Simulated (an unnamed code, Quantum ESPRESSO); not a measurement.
# Rh(100), 5 layers, one monolayer of N on hollow sites: vacuum level and surface dipole, part 2 of 5

Aim: the work function of each face of Rh(100), 5 layers, one monolayer of N on hollow sites, and how it moves with functional, pseudopotentials and boundary condition.

Quantum ESPRESSO 7.5; plane-wave DFT, PBE, GBRV ultrasoft pseudopotentials; geometry and cross-check by the unnamed code with PAW datasets.

So far. Step 2 (Geometry from the unnamed code): The relaxation lowers the energy by 40 meV an atom. Held were the atoms numbered 1, 2 and 3; the forces quoted are those on the free ones.

## Step 3: Self-consistent run

The two faces differ, so the slab has a dipole. tefield with eamp = 0 and dipfield cancel the false field of the periodic images; the ramp (emaxpos, eopreg) must lie in the vacuum. pw.x drops all symmetry for this, which costs k-points.

Level of this step: plane-wave DFT, PBE, GBRV ultrasoft pseudopotentials (Quantum ESPRESSO 7.5).

Input file scf.in:

```
&control
  prefix = 'scf'
  outdir = './out'
  pseudo_dir = './pseudo'
  calculation = 'scf'
  tprnfor = .true.
  tefield = .true.
  dipfield = .true.
/
&system
  ibrav = 0
  nat = 6
  ntyp = 2
  ecutwfc = 40
  ecutrho = 200
  occupations = 'smearing'
  smearing = 'mv'
  degauss = 0.02
  edir = 3
  emaxpos = 0.97
  eopreg = 0.04
  eamp = 0.0
/
&electrons
  conv_thr = 1e-07
  mixing_beta = 0.4
  electron_maxstep = 120
  mixing_mode = 'local-TF'
/
ATOMIC_SPECIES
  Rh  102.9055  rh_pbe_v1.4.uspp.F.UPF
  N   14.0070  n_pbe_v1.2.uspp.F.UPF
CELL_PARAMETERS angstrom
  2.68700576850000 0.00000000000000 0.00000000000000
  0.00000000000000 2.68700576850000 0.00000000000000
  0.00000000000000 0.00000000000000 26.60000000000000
ATOMIC_POSITIONS crystal
  Rh  0.000000000000 0.000000000000 0.312030075200
  Rh  0.500000000000 0.500000000000 0.383458646600
  Rh  0.000000000000 0.000000000000 0.454887218000
  Rh  0.500000000000 0.500000000000 0.526507201415
  Rh  -0.000000000000 0.000000000000 0.607444471675
  N   0.500000000000 0.500000000000 0.637850238089
K_POINTS automatic
  10 10 1 0 0 0
```

Run with:

```console
$ OMP_NUM_THREADS=1 mpirun -n 4 pw.x -nk 4 -in scf.in > scf.out
```

The log of the run:

```text
Program PWSCF v.7.5 starts
[citation notice left out]

     Parallel version (MPI & OpenMP), running on       4 processor cores
     Number of MPI processes:                 4
     Threads/MPI process:                     1

     MPI processes distributed on     1 nodes
[...]
Current dimensions of program PWSCF are:
     Max number of different atomic species (ntypx) = 10
     Max number of k-points (npk) =  40000
     Max angular momentum in pseudopotentials (lmaxx) =  4
     Presently no symmetry can be used with electric field

     K-points division:     npool     =       4
     Subspace diagonalization in iterative solution of the eigenvalue problem:
     a serial algorithm will be used

     G-vector sticks info
     --------------------
     sticks:   dense  smooth     PW     G-vecs:    dense   smooth      PW
     Sum         421     333    101                62047    44311    8087

     Using Slab Decomposition

     bravais-lattice index     =            0
     lattice parameter (alat)  =       5.0777  a.u.
     unit-cell volume          =    1296.0311 (a.u.)^3
     number of atoms/cell      =            6
     number of atomic types    =            2
     number of electrons       =        80.00
     number of Kohn-Sham states=           48
     kinetic-energy cutoff     =      40.0000  Ry
     charge density cutoff     =     200.0000  Ry
     scf convergence threshold =      1.0E-07
     mixing beta               =       0.4000
     number of iterations used =            8  local-TF  mixing
     Exchange-correlation= SLA  PW   PBE  PBE
                           (   1   4   3   4   0   0   0)

[...]
PseudoPot. # 1 for Rh read from file:
     ./pseudo/rh_pbe_v1.4.uspp.F.UPF
     Pseudo is Ultrasoft + core correction, Zval = 15.0
     Generated by new atomic code, or converted to UPF format
     Using radial grid of  969 points,  7 beta functions with:
                l(1) =   0
                l(2) =   0
                l(3) =   1
                l(4) =   1
                l(5) =   2
                l(6) =   2
                l(7) =   2
     Q(r) pseudized with  8 coefficients,  rinner =    1.200   1.200   1.200
                                                       1.200   1.200

     PseudoPot. # 2 for N  read from file:
     ./pseudo/n_pbe_v1.2.uspp.F.UPF
     Pseudo is Ultrasoft + core correction, Zval =  5.0
     Generated by new atomic code, or converted to UPF format
     Using radial grid of  729 points,  4 beta functions with:
                l(1) =   0
                l(2) =   0
                l(3) =   1
                l(4) =   1
     Q(r) pseudized with  8 coefficients,  rinner =    0.900   0.900   0.900

     atomic species   valence    mass     pseudopotential
     Rh               15.00   102.90550     Rh( 1.00)
[...]
Smooth grid:    44311 G-vectors     FFT dimensions: (  24,  24, 216)

     Initial potential from superposition of free atoms

     starting charge      77.4995, renormalised to      80.0000

     negative rho (up, down):  2.854E-01 0.000E+00

     Adding external electric field

     Computed dipole along edir(3) :
        Dipole               -1.4676 Ry au,         -3.7302 Debye
        Dipole field         -0.0142 Ry au,

        Potential amp.        1.3733 Ry
        Total length         48.2560 bohr

     Starting wfcs are   64 randomized atomic wfcs

     Self-consistent Calculation

     iteration #  1     ecut=    40.00 Ry     beta= 0.40
     Davidson diagonalization with overlap
     ethr =  1.00E-02,  avg # of iterations =  8.8

     negative rho (up, down):  4.420E-01 0.000E+00

     Adding external electric field

     Computed dipole along edir(3) :
        Dipole                5.3349 Ry au,         13.5601 Debye
        Dipole field          0.0517 Ry au,

        Potential amp.       -4.9924 Ry
        Total length         48.2560 bohr

     total energy              =    -847.68102291 Ry
     estimated scf accuracy    <     902.78160932 Ry

     iteration #  2     ecut=    40.00 Ry     beta= 0.40
[...]
negative rho (up, down):  4.765E-01 0.000E+00

[...]
Dipole               -5.2735 Ry au,        -13.4038 Debye
[...]
total energy              =    -788.04526689 Ry
     estimated scf accuracy    <    3980.44326351 Ry

[...]
iteration #119     ecut=    40.00 Ry     beta= 0.40
[...]
c_bands:  3 eigenvalues not converged
     c_bands:  1 eigenvalues not converged
     c_bands:  1 eigenvalues not converged
[...]
negative rho (up, down):  8.265E-01 0.000E+00

[...]
Dipole              -54.4002 Ry au,       -138.2715 Debye
[...]
total energy              =    -990.34140384 Ry
     estimated scf accuracy    <     180.46980509 Ry

     iteration #120     ecut=    40.00 Ry     beta= 0.40
[...]
negative rho (up, down):  6.436E-01 0.000E+00

[...]
Dipole              -45.7072 Ry au,       -116.1761 Debye
[...]
total energy              =    -962.26352592 Ry
     estimated scf accuracy    <     187.41378546 Ry

     End of self-consistent calculation

     convergence NOT achieved after 120 iterations: stopping

[...]
=------------------------------------------------------------------------------=
   JOB DONE.
=------------------------------------------------------------------------------=
[key lines of the parts left out:]
Dipole field         -0.4432 Ry au,
```

The run ended without convergence. The estimated SCF accuracy went from 903 Ry in the first cycle kept to 102 Ry at best and 187 Ry in the last.

More iterations help only where the error still falls; otherwise the mixing, the start or the set-up has to change.

## Step 4: Ground state: open boundaries by the effective screening medium

Open boundaries by another road: assume_isolated = 'esm' with bc1, the slab centred on z = 0.

Input file esm.in:

```
&control
  prefix = 'esm'
  outdir = './out'
  pseudo_dir = './pseudo'
  calculation = 'scf'
  tprnfor = .true.
/
&system
  ibrav = 0
  nat = 6
  ntyp = 2
  ecutwfc = 40
  ecutrho = 200
  occupations = 'smearing'
  smearing = 'mv'
  degauss = 0.02
  assume_isolated = 'esm'
  esm_bc = 'bc1'
/
&electrons
  conv_thr = 1e-07
  mixing_beta = 0.4
  electron_maxstep = 120
  mixing_mode = 'local-TF'
/
ATOMIC_SPECIES
  Rh  102.9055  rh_pbe_v1.4.uspp.F.UPF
  N   14.0070  n_pbe_v1.2.uspp.F.UPF
CELL_PARAMETERS angstrom
  2.68700576850000 0.00000000000000 0.00000000000000
  0.00000000000000 2.68700576850000 0.00000000000000
  0.00000000000000 0.00000000000000 26.60000000000000
ATOMIC_POSITIONS crystal
  Rh  0.000000000000 0.000000000000 -0.162910081444
  Rh  0.500000000000 0.500000000000 -0.091481510044
  Rh  0.000000000000 0.000000000000 -0.020052938644
  Rh  0.500000000000 0.500000000000 0.051567044771
  Rh  -0.000000000000 0.000000000000 0.132504315031
  N   0.500000000000 0.500000000000 0.162910081444
K_POINTS automatic
  10 10 1 0 0 0
```

Run with:

```console
$ OMP_NUM_THREADS=1 mpirun -n 4 pw.x -nk 4 -in esm.in > esm.out
```

The log of the run:

```text
[banner, memory and clock lines left out]
Program PWSCF v.7.5 starts
[citation notice left out]

[...]
Message from routine setup:
[...]
bravais-lattice index     =            0
     lattice parameter (alat)  =       5.0777  a.u.
     unit-cell volume          =    1296.0311 (a.u.)^3
     number of atoms/cell      =            6
     number of atomic types    =            2
     number of electrons       =        80.00
     number of Kohn-Sham states=           48
     kinetic-energy cutoff     =      40.0000  Ry
     charge density cutoff     =     200.0000  Ry
     scf convergence threshold =      1.0E-07
     mixing beta               =       0.4000
     number of iterations used =            8  local-TF  mixing
     Exchange-correlation= SLA  PW   PBE  PBE
                           (   1   4   3   4   0   0   0)

     Effective Screening Medium Method
     Boundary Conditions: Vacuum-Slab-Vacuum
     total charge in unit cell        =   0.0000
     grid points for fit at edges     =        4

[...]
PseudoPot. # 1 for Rh read from file:
     ./pseudo/rh_pbe_v1.4.uspp.F.UPF
     Pseudo is Ultrasoft + core correction, Zval = 15.0
     Generated by new atomic code, or converted to UPF format
     Using radial grid of  969 points,  7 beta functions with:
                l(1) =   0
                l(2) =   0
                l(3) =   1
                l(4) =   1
                l(5) =   2
                l(6) =   2
                l(7) =   2
     Q(r) pseudized with  8 coefficients,  rinner =    1.200   1.200   1.200
                                                       1.200   1.200

     PseudoPot. # 2 for N  read from file:
     ./pseudo/n_pbe_v1.2.uspp.F.UPF
     Pseudo is Ultrasoft + core correction, Zval =  5.0
     Generated by new atomic code, or converted to UPF format
     Using radial grid of  729 points,  4 beta functions with:
                l(1) =   0
                l(2) =   0
                l(3) =   1
                l(4) =   1
     Q(r) pseudized with  8 coefficients,  rinner =    0.900   0.900   0.900

     atomic species   valence    mass     pseudopotential
     Rh               15.00   102.90550     Rh( 1.00)
     N                 5.00    14.00700     N ( 1.00)

      8 Sym. Ops. (no inversion) found

[...]
number of k points=    21  Marzari-Vanderbilt smearing, width (Ry)=  0.0200
[...]
Dense  grid:    62047 G-vectors     FFT dimensions: (  24,  24, 240)

     Smooth grid:    44311 G-vectors     FFT dimensions: (  24,  24, 216)

     Initial potential from superposition of free atoms

     starting charge      77.4995, renormalised to      80.0000

     negative rho (up, down):  2.852E-01 0.000E+00
     Starting wfcs are   64 randomized atomic wfcs

     Self-consistent Calculation

     iteration #  1     ecut=    40.00 Ry     beta= 0.40
     Davidson diagonalization with overlap
     c_bands:  2 eigenvalues not converged
     c_bands:  1 eigenvalues not converged
     ethr =  1.00E-02,  avg # of iterations =  7.0

     negative rho (up, down):  3.129E-01 0.000E+00

     total energy              =    -873.71864675 Ry
     estimated scf accuracy    <     376.67025970 Ry

     iteration #  2     ecut=    40.00 Ry     beta= 0.40
[...]
negative rho (up, down):  3.184E-01 0.000E+00

[...]
total energy              =    -873.88726973 Ry
     estimated scf accuracy    <      56.85540798 Ry

     iteration #  3     ecut=    40.00 Ry     beta= 0.40
[...]
negative rho (up, down):  3.164E-01 0.000E+00

[...]
total energy              =    -874.94157544 Ry
     estimated scf accuracy    <      10.49038192 Ry

     iteration #  4     ecut=    40.00 Ry     beta= 0.40
[...]
negative rho (up, down):  3.163E-01 0.000E+00

[...]
total energy              =    -874.92216539 Ry
     estimated scf accuracy    <       4.20073066 Ry

     iteration #  5     ecut=    40.00 Ry     beta= 0.40
[...]
negative rho (up, down):  3.135E-01 0.000E+00

[...]
total energy              =    -876.06600115 Ry
     estimated scf accuracy    <      16.93820981 Ry

     iteration #  6     ecut=    40.00 Ry     beta= 0.40
[...]
negative rho (up, down):  3.131E-01 0.000E+00

[...]
total energy              =    -875.86937566 Ry
     estimated scf accuracy    <       3.89288796 Ry

[...]
iteration # 46     ecut=    40.00 Ry     beta= 0.40
[...]
negative rho (up, down):  2.954E-01 0.000E+00

[...]
total energy              =    -875.91236192 Ry
     estimated scf accuracy    <       0.00000030 Ry

     iteration # 47     ecut=    40.00 Ry     beta= 0.40
[...]
negative rho (up, down):  2.954E-01 0.000E+00

[...]
total energy              =    -875.91237264 Ry
     estimated scf accuracy    <       0.00000530 Ry

     iteration # 48     ecut=    40.00 Ry     beta= 0.40
[...]
negative rho (up, down):  2.954E-01 0.000E+00

[...]
total energy              =    -875.91237289 Ry
     estimated scf accuracy    <       0.00000043 Ry

     iteration # 49     ecut=    40.00 Ry     beta= 0.40
[...]
negative rho (up, down):  2.954E-01 0.000E+00

[...]
End of self-consistent calculation

          k = 0.0000 0.0000 0.0000 (  5501 PWs)   bands (ev):

   -53.1026 -53.1026 -52.8681 -52.5982 -52.2866 -52.2543 -52.2543 -52.1141
   -52.1141 -51.9401 -51.8064 -51.8064 -51.5885 -51.5631 -51.5631 -21.8739
   -13.0184 -11.8720 -11.6522 -11.5309 -11.5250 -11.2125 -10.7372 -10.3815
    -9.4586  -9.3635  -9.3635  -8.8596  -8.3121  -8.3121  -8.1599  -7.2809
    -7.2809  -7.2452  -7.2339  -6.8544  -6.4126  -6.0709  -6.0709  -5.8541
    -5.7456  -5.2958  -5.0588  -5.0588  -5.0297  -4.2599  -4.2598  -3.9341

          k = 0.0000 0.1000 0.0000 (  5505 PWs)   bands (ev):

   -53.1448 -53.0986 -52.8629 -52.5892 -52.3443 -52.2473 -52.2347 -52.1602
   -52.1129 -51.9362 -51.8408 -51.8043 -51.6002 -51.5839 -51.5607 -21.7382
   -12.7811 -11.8271 -11.4856 -11.4350 -11.3735 -11.0414 -10.5844 -10.2178
    -9.5064  -9.4838  -9.2910  -8.7373  -8.4826  -8.2932  -8.2312  -7.6866
    -7.4740  -7.1968  -7.1342  -6.7793  -6.5560  -6.4269  -6.3679  -5.8657
    -5.5973  -5.5788  -5.1873  -5.0899  -4.8759  -4.4621  -3.9924  -3.5882

[...]
the Fermi energy is    -5.6319 ev

!    total energy              =    -875.91234445 Ry
     estimated scf accuracy    <       0.00000004 Ry
     smearing contrib. (-TS)   =      -0.00020212 Ry
     internal energy E=F+TS    =    -875.91214233 Ry

     The total energy is F=E-TS. E is the sum of the following terms:
     one-electron contribution =   19892.69117752 Ry
     hartree contribution      =   -9951.89489732 Ry
     xc contribution           =    -154.85428028 Ry
     ewald contribution        =  -10661.85414224 Ry

     convergence has been achieved in  49 iterations

     negative rho (up, down):  2.954E-01 0.000E+00

     Forces acting on atoms (cartesian axes, Ry/au):

     atom    1 type  1   force =     0.00000000    0.00000000    0.00954343
     atom    2 type  1   force =     0.00000000    0.00000000   -0.01837948
     atom    3 type  1   force =     0.00000000    0.00000000    0.00805900
     atom    4 type  1   force =     0.00000000    0.00000000    0.00038141
     atom    5 type  1   force =     0.00000000    0.00000000   -0.00196977
     atom    6 type  2   force =     0.00000000    0.00000000    0.00295931

     Total force =     0.022508     Total SCF correction =     0.002107

[...]
```

This step gave:

| Item | Value |
| --- | --- |
| free energy | -11917.3946 eV |
| Fermi energy | -5.632 eV |
| vacuum line at the lower end of the cell, over the Fermi level | 5.079 eV |
| vacuum line at the upper end of the cell, over the Fermi level | 6.185 eV |

The potential energy, planar mean oscillates, so the rows of the table below give means over windows of 2 Å about each position, cut where the curve ends. Its maxima inside the range that stand out by 2 % of the span (Å: eV): -3.4: -3.15, -1.4: -3.41, 0.4: -3.17, 2.4: -0.866. Its minima: -4.3: -15.7, -2.4: -16.0, -0.6: -16.0, 1.3: -15.7, 3.7: -18.3.

Electrostatic potential energy of an electron; zero at the Fermi level. Potential energy, planar mean against z; means over each step:

```tsv
z (Å)	potential energy, planar mean (eV)
-12.30	5.08
-10.30	5.08
-8.30	5.07
-6.30	4.25
-4.30	-8.86
-2.30	-9.64
-0.30	-9.74
1.70	-8.74
3.70	-13.7
5.70	4.77
7.70	6.18
9.70	6.18
11.70	6.19
```

The vacuum levels are read from the outermost 0.7 Å of the cell on either side.

The run needed 49 iterations to bring the estimated error under 1e-07 Ry; the largest force on any atom, held or free, is 0.47 eV/Å.

(Part 2 of 5 ends here.)

[Logs are printed without paths, hosts, clocks, repeated set-up lines and the standing remarks that a program may print on its own settings, such as how far it seeks lower states.]

[Hosts, paths, dates, database ids (printed as entryN), source tags and the programs' standing remarks are cut or masked in the printed files.]

[Maps of the electrostatic potential energy from the unnamed code leave out the sawtooth potential of an applied field or a dipole correction, so their vacuum need not be flat; planar profiles and work functions include it.]
